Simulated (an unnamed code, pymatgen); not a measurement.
# BaTi₃Ni: diffraction from a script

Aim: the powder lines of BaTi3Ni, from the structure by a short script. A made-up structure: cell and coordinates come from a PBE relaxation of a made-up starting structure.

Library: pymatgen 2026.9.24; kinematic powder X-ray diffraction, neutral independent atoms without anomalous dispersion, Lorentz-polarisation factor of an unpolarised beam without monochromator. For the neutron runs: kinematic powder neutron diffraction, constant wavelength, bound coherent scattering lengths of natural elements, Lorentz factor 1/(sin² θ cos θ), nuclear scattering alone.

## Run 1: Cu Kα (mean) X-rays, λ = 1.54184 Å

Contents of sample.cif:

```cif
data_sample
_cell_length_a 4.46987
_cell_length_b 4.46987
_cell_length_c 11.56068
_cell_angle_alpha 90.0000
_cell_angle_beta 90.0000
_cell_angle_gamma 90.0000
_space_group_name_H-M_alt 'I-4m2'
_space_group_IT_number 119
loop_
_space_group_symop_operation_xyz
  'x,y,z'
  'y,-x,-z'
  '-x,-y,z'
  '-y,x,-z'
  '-x,y,z'
  '-y,-x,-z'
  'x,-y,z'
  'y,x,-z'
  'x+1/2,y+1/2,z+1/2'
  'y+1/2,-x+1/2,-z+1/2'
  '-x+1/2,-y+1/2,z+1/2'
  '-y+1/2,x+1/2,-z+1/2'
  '-x+1/2,y+1/2,z+1/2'
  '-y+1/2,-x+1/2,-z+1/2'
  'x+1/2,-y+1/2,z+1/2'
  'y+1/2,x+1/2,-z+1/2'
loop_
_atom_site_label
_atom_site_type_symbol
_atom_site_fract_x
_atom_site_fract_y
_atom_site_fract_z
_atom_site_occupancy
  Ba1 Ba 0.000000 0.000000 0.000000 1
  Ni1 Ni 0.500000 0.000000 0.250000 1
  Ti1 Ti 0.000000 0.500000 0.250000 1
  Ti2 Ti 0.000000 0.000000 0.34559 1
```

File run.py:

```python
from pymatgen.analysis.diffraction.xrd import XRDCalculator
from pymatgen.core import Structure

s = Structure.from_file("sample.cif")
print(s.composition.formula, "|", len(s), "sites | density %.3f g/cm^3" % s.density)
calc = XRDCalculator(wavelength="CuKa", debye_waller_factors={"Ba": 0.54, "Ni": 0.58, "Ti": 0.77})
pat = calc.get_pattern(s, two_theta_range=(0, 65))
from math import pi
print("  2theta        Q        d        I  hkl")
for tt, d, i, hkls in zip(pat.x, pat.d_hkls, pat.y, pat.hkls):
    if i >= 1:
        print(f"{tt:8.3f} {2 * pi / d:8.4f} {d:8.4f} {i:8.2f}  " + " ".join("(" + " ".join(map(str, h["hkl"])) + ")x%d" % h["multiplicity"] for h in hkls))
```

```console
$ python run.py
```

```text
Ba2 Ti6 Ni2 | 10 sites | density 4.883 g/cm^3
  2theta        Q        d        I  hkl
  15.329   1.0870   5.7803     1.23  (0 0 2)x2
  21.312   1.5071   4.1691    30.08  (1 0 1)x8
  28.235   1.9879   3.1607    15.88  (1 1 0)x4
  30.631   2.1528   2.9187   100.00  (1 0 3)x8
  30.941   2.1740   2.8902    14.60  (0 0 4)x2
  32.281   2.2657   2.7732    75.65  (1 1 2)x8
  40.356   2.8114   2.2349    50.88  (2 0 0)x4
  42.378   2.9459   2.1329     1.76  (1 1 4)x8
  44.097   3.0595   2.0537    10.03  (1 0 5)x8
  46.081   3.1898   1.9698     8.22  (2 1 1)x16
  47.170   3.2610   1.9268     1.49  (0 0 6)x2
  51.501   3.5409   1.7745    41.09  (2 1 3)x16
  51.703   3.5539   1.7680    12.81  (2 0 4)x8
  55.886   3.8191   1.6452    33.22  (1 1 6)x8
  58.395   3.9758   1.5803    15.14  (2 2 0)x4
  61.302   4.1550   1.5122     7.24  (2 1 5)x16
  62.891   4.2519   1.4777     1.66  (3 0 1)x8
  63.777   4.3055   1.4593     2.32  (2 0 6)x8
  64.481   4.3480   1.4451     3.11  (0 0 8)x2
```

Time and hardware: 0.93 s on 4 threads of Arm Neoverse V2, with other jobs on the host, peak memory 0.21 GiB.

19 lines are printed; the strongest is 103 at 30.63° (d = 2.919 Å).

## Run 2: neutrons of λ = 1.594 Å

run.py:

```python
from pymatgen.analysis.diffraction.neutron import NDCalculator
from pymatgen.core import Structure

s = Structure.from_file("sample.cif")
print(s.composition.formula, "|", len(s), "sites | density %.3f g/cm^3" % s.density)
calc = NDCalculator(wavelength=1.594, debye_waller_factors={"Ba": 0.63, "Ni": 0.83, "Ti": 0.87})
pat = calc.get_pattern(s, two_theta_range=(5, 70))
from math import pi
print("  2theta        Q        d        I  hkl")
for tt, d, i, hkls in zip(pat.x, pat.d_hkls, pat.y, pat.hkls):
    if i >= 0.1:
        print(f"{tt:8.3f} {2 * pi / d:8.4f} {d:8.4f} {i:8.2f}  " + " ".join("(" + " ".join(map(str, h["hkl"])) + ")x%d" % h["multiplicity"] for h in hkls))
```

```console
$ python run.py
```

```text
Ba2 Ti6 Ni2 | 10 sites | density 4.883 g/cm^3
  2theta        Q        d        I  hkl
  22.042   1.5071   4.1691   100.00  (1 0 1)x8
  29.211   1.9879   3.1607     7.94  (1 1 0)x4
  31.694   2.1528   2.9187    34.65  (1 0 3)x8
  32.015   2.1740   2.8902    12.90  (0 0 4)x2
  33.404   2.2657   2.7732    34.14  (1 1 2)x8
  41.784   2.8114   2.2349     1.39  (2 0 0)x4
  43.884   2.9459   2.1329     1.06  (1 1 4)x8
  45.671   3.0595   2.0537    20.10  (1 0 5)x8
  47.734   3.1898   1.9698    44.20  (2 1 1)x16
  48.868   3.2610   1.9268     1.21  (0 0 6)x2
  53.379   3.5409   1.7745    25.33  (2 1 3)x16
  53.589   3.5539   1.7680    19.25  (2 0 4)x8
  57.952   3.8191   1.6452     1.99  (1 1 6)x8
  60.573   3.9758   1.5803     0.71  (2 2 0)x4
  61.924   4.0559   1.5492    15.83  (1 0 7)x8
  63.613   4.1550   1.5122    21.79  (2 1 5)x16
  65.277   4.2519   1.4777    12.46  (3 0 1)x8
  66.206   4.3055   1.4593     2.75  (2 0 6)x8
  66.943   4.3480   1.4451     1.44  (0 0 8)x2
  68.645   4.4451   1.4135     3.07  (3 1 0)x8
  69.990   4.5213   1.3897     7.78  (3 0 3)x8
```

Time and hardware: 0.91 s on 4 threads of Arm Neoverse V2, on a shared host, peak memory 0.21 GiB.

21 lines are printed; the strongest is 101 at 22.04° (d = 4.169 Å).

## Run 3

File POSCAR:

```
sample
1.0
    4.4698674800     0.0000000000     0.0000000000
    0.0000000000     4.4698674800     0.0000000000
    0.0000000000     0.0000000000    11.5606840700
Ba Ni Ti
2 2 6
Direct
0.00000000 0.00000000 0.00000000
0.50000000 0.50000000 0.50000000
0.50000000 0.00000000 0.25000000
0.00000000 0.50000000 0.75000000
0.00000000 0.50000000 0.25000000
0.00000000 0.00000000 0.34559000
0.50000000 0.50000000 0.15441000
0.50000000 0.00000000 0.75000000
0.50000000 0.50000000 0.84559000
0.00000000 0.00000000 0.65441000
```

Contents of run.py:

```python
from pymatgen.analysis.diffraction.xrd import XRDCalculator
from pymatgen.core import Structure

s = Structure.from_file("POSCAR")
print(s.composition.formula, "|", len(s), "sites | density %.3f g/cm^3" % s.density)
calc = XRDCalculator(wavelength=0.154)
pat = calc.get_pattern(s, two_theta_range=(10, 90))
rows = sorted(zip(pat.y, pat.x, pat.d_hkls, pat.hkls), key=lambda r: -r[0])[:25]
print("the strongest lines\n     I   2theta       d  hkl")
for i, tt, d, hkls in rows:
    print("%6.1f %8.3f %7.4f  " % (i, tt, d) + " ".join("(" + " ".join(map(str, h["hkl"])) + ")x%d" % h["multiplicity"] for h in hkls))
```

```console
$ python run.py
```

```text
Ba2 Ti6 Ni2 | 10 sites | density 4.883 g/cm^3
the strongest lines
     I   2theta       d  hkl
 100.0   10.145  0.8708  (5 0 3)x8 (4 3 3)x16
  98.3   11.076  0.7979  (5 1 6)x16
  67.6   10.750  0.8220  (4 2 8)x16
  67.0   12.412  0.7123  (5 3 6)x16
  59.6   14.731  0.6006  (7 1 6)x16 (5 5 6)x8
  58.8   10.194  0.8667  (5 1 2)x16
  54.5   12.399  0.7130  (3 1 14)x16
  52.1   12.747  0.6936  (4 2 12)x16
  52.1   10.891  0.8114  (5 2 3)x16
  47.7   10.666  0.8285  (4 1 9)x16
  47.7   12.047  0.7338  (5 0 9)x8 (4 3 9)x16
  46.6   10.742  0.8226  (2 2 12)x8
  40.2   11.061  0.7989  (1 1 14)x8
  37.1   64.180  0.1449  (29 3 26)x16 (27 11 26)x16 (25 15 26)x16
  36.9   56.341  0.1631  (25 5 26)x16 (23 11 26)x16 (19 17 26)x16
  36.6   11.631  0.7599  (5 3 2)x16
  35.5   60.506  0.1528  (27 11 6)x16 (29 3 6)x16 (25 15 6)x16
  35.4   12.247  0.7218  (6 1 3)x16
  34.5   12.510  0.7067  (6 2 0)x8
  33.3   71.594  0.1316  (25 5 58)x16 (23 11 58)x16 (19 17 58)x16
  32.8   64.755  0.1438  (25 5 46)x16 (23 11 46)x16 (19 17 46)x16
  32.4   15.765  0.5615  (7 3 6)x16
  32.2   52.336  0.1746  (25 5 6)x16 (23 11 6)x16 (19 17 6)x16
  32.0   14.720  0.6011  (5 1 14)x16
  31.0   16.132  0.5488  (8 1 3)x16 (7 4 3)x16
```

Time and hardware: 6.4 s on 4 threads of Arm Neoverse V2 (shared host), peak memory 0.71 GiB.

What went wrong?

The fault: wavelength typed in nm, read as angstrom. Wavelengths are read in Å: 0.154 nm is 1.54 Å. At a tenth of the wavelength every line of note sits under 10° and the range holds only very high orders. This output isn't the pattern of the compound under the conditions meant.

**Reading.** The cell of run 1 is tetragonal, I-4m2. All indices obey h+k+l=2n, so the lattice is body-centred (I). The space group sets no further condition on zones or rows. Absences alone leave I4, I-4, I4/m, I422, I4mm, I-4m2, I-42m and I4/mmm; intensities must choose among them.

[Logs are printed without paths, hosts, clocks, repeated set-up lines and the standing remarks that a program may print on its own settings, such as how far it seeks lower states.]

[A formula made up here can match a known compound.]
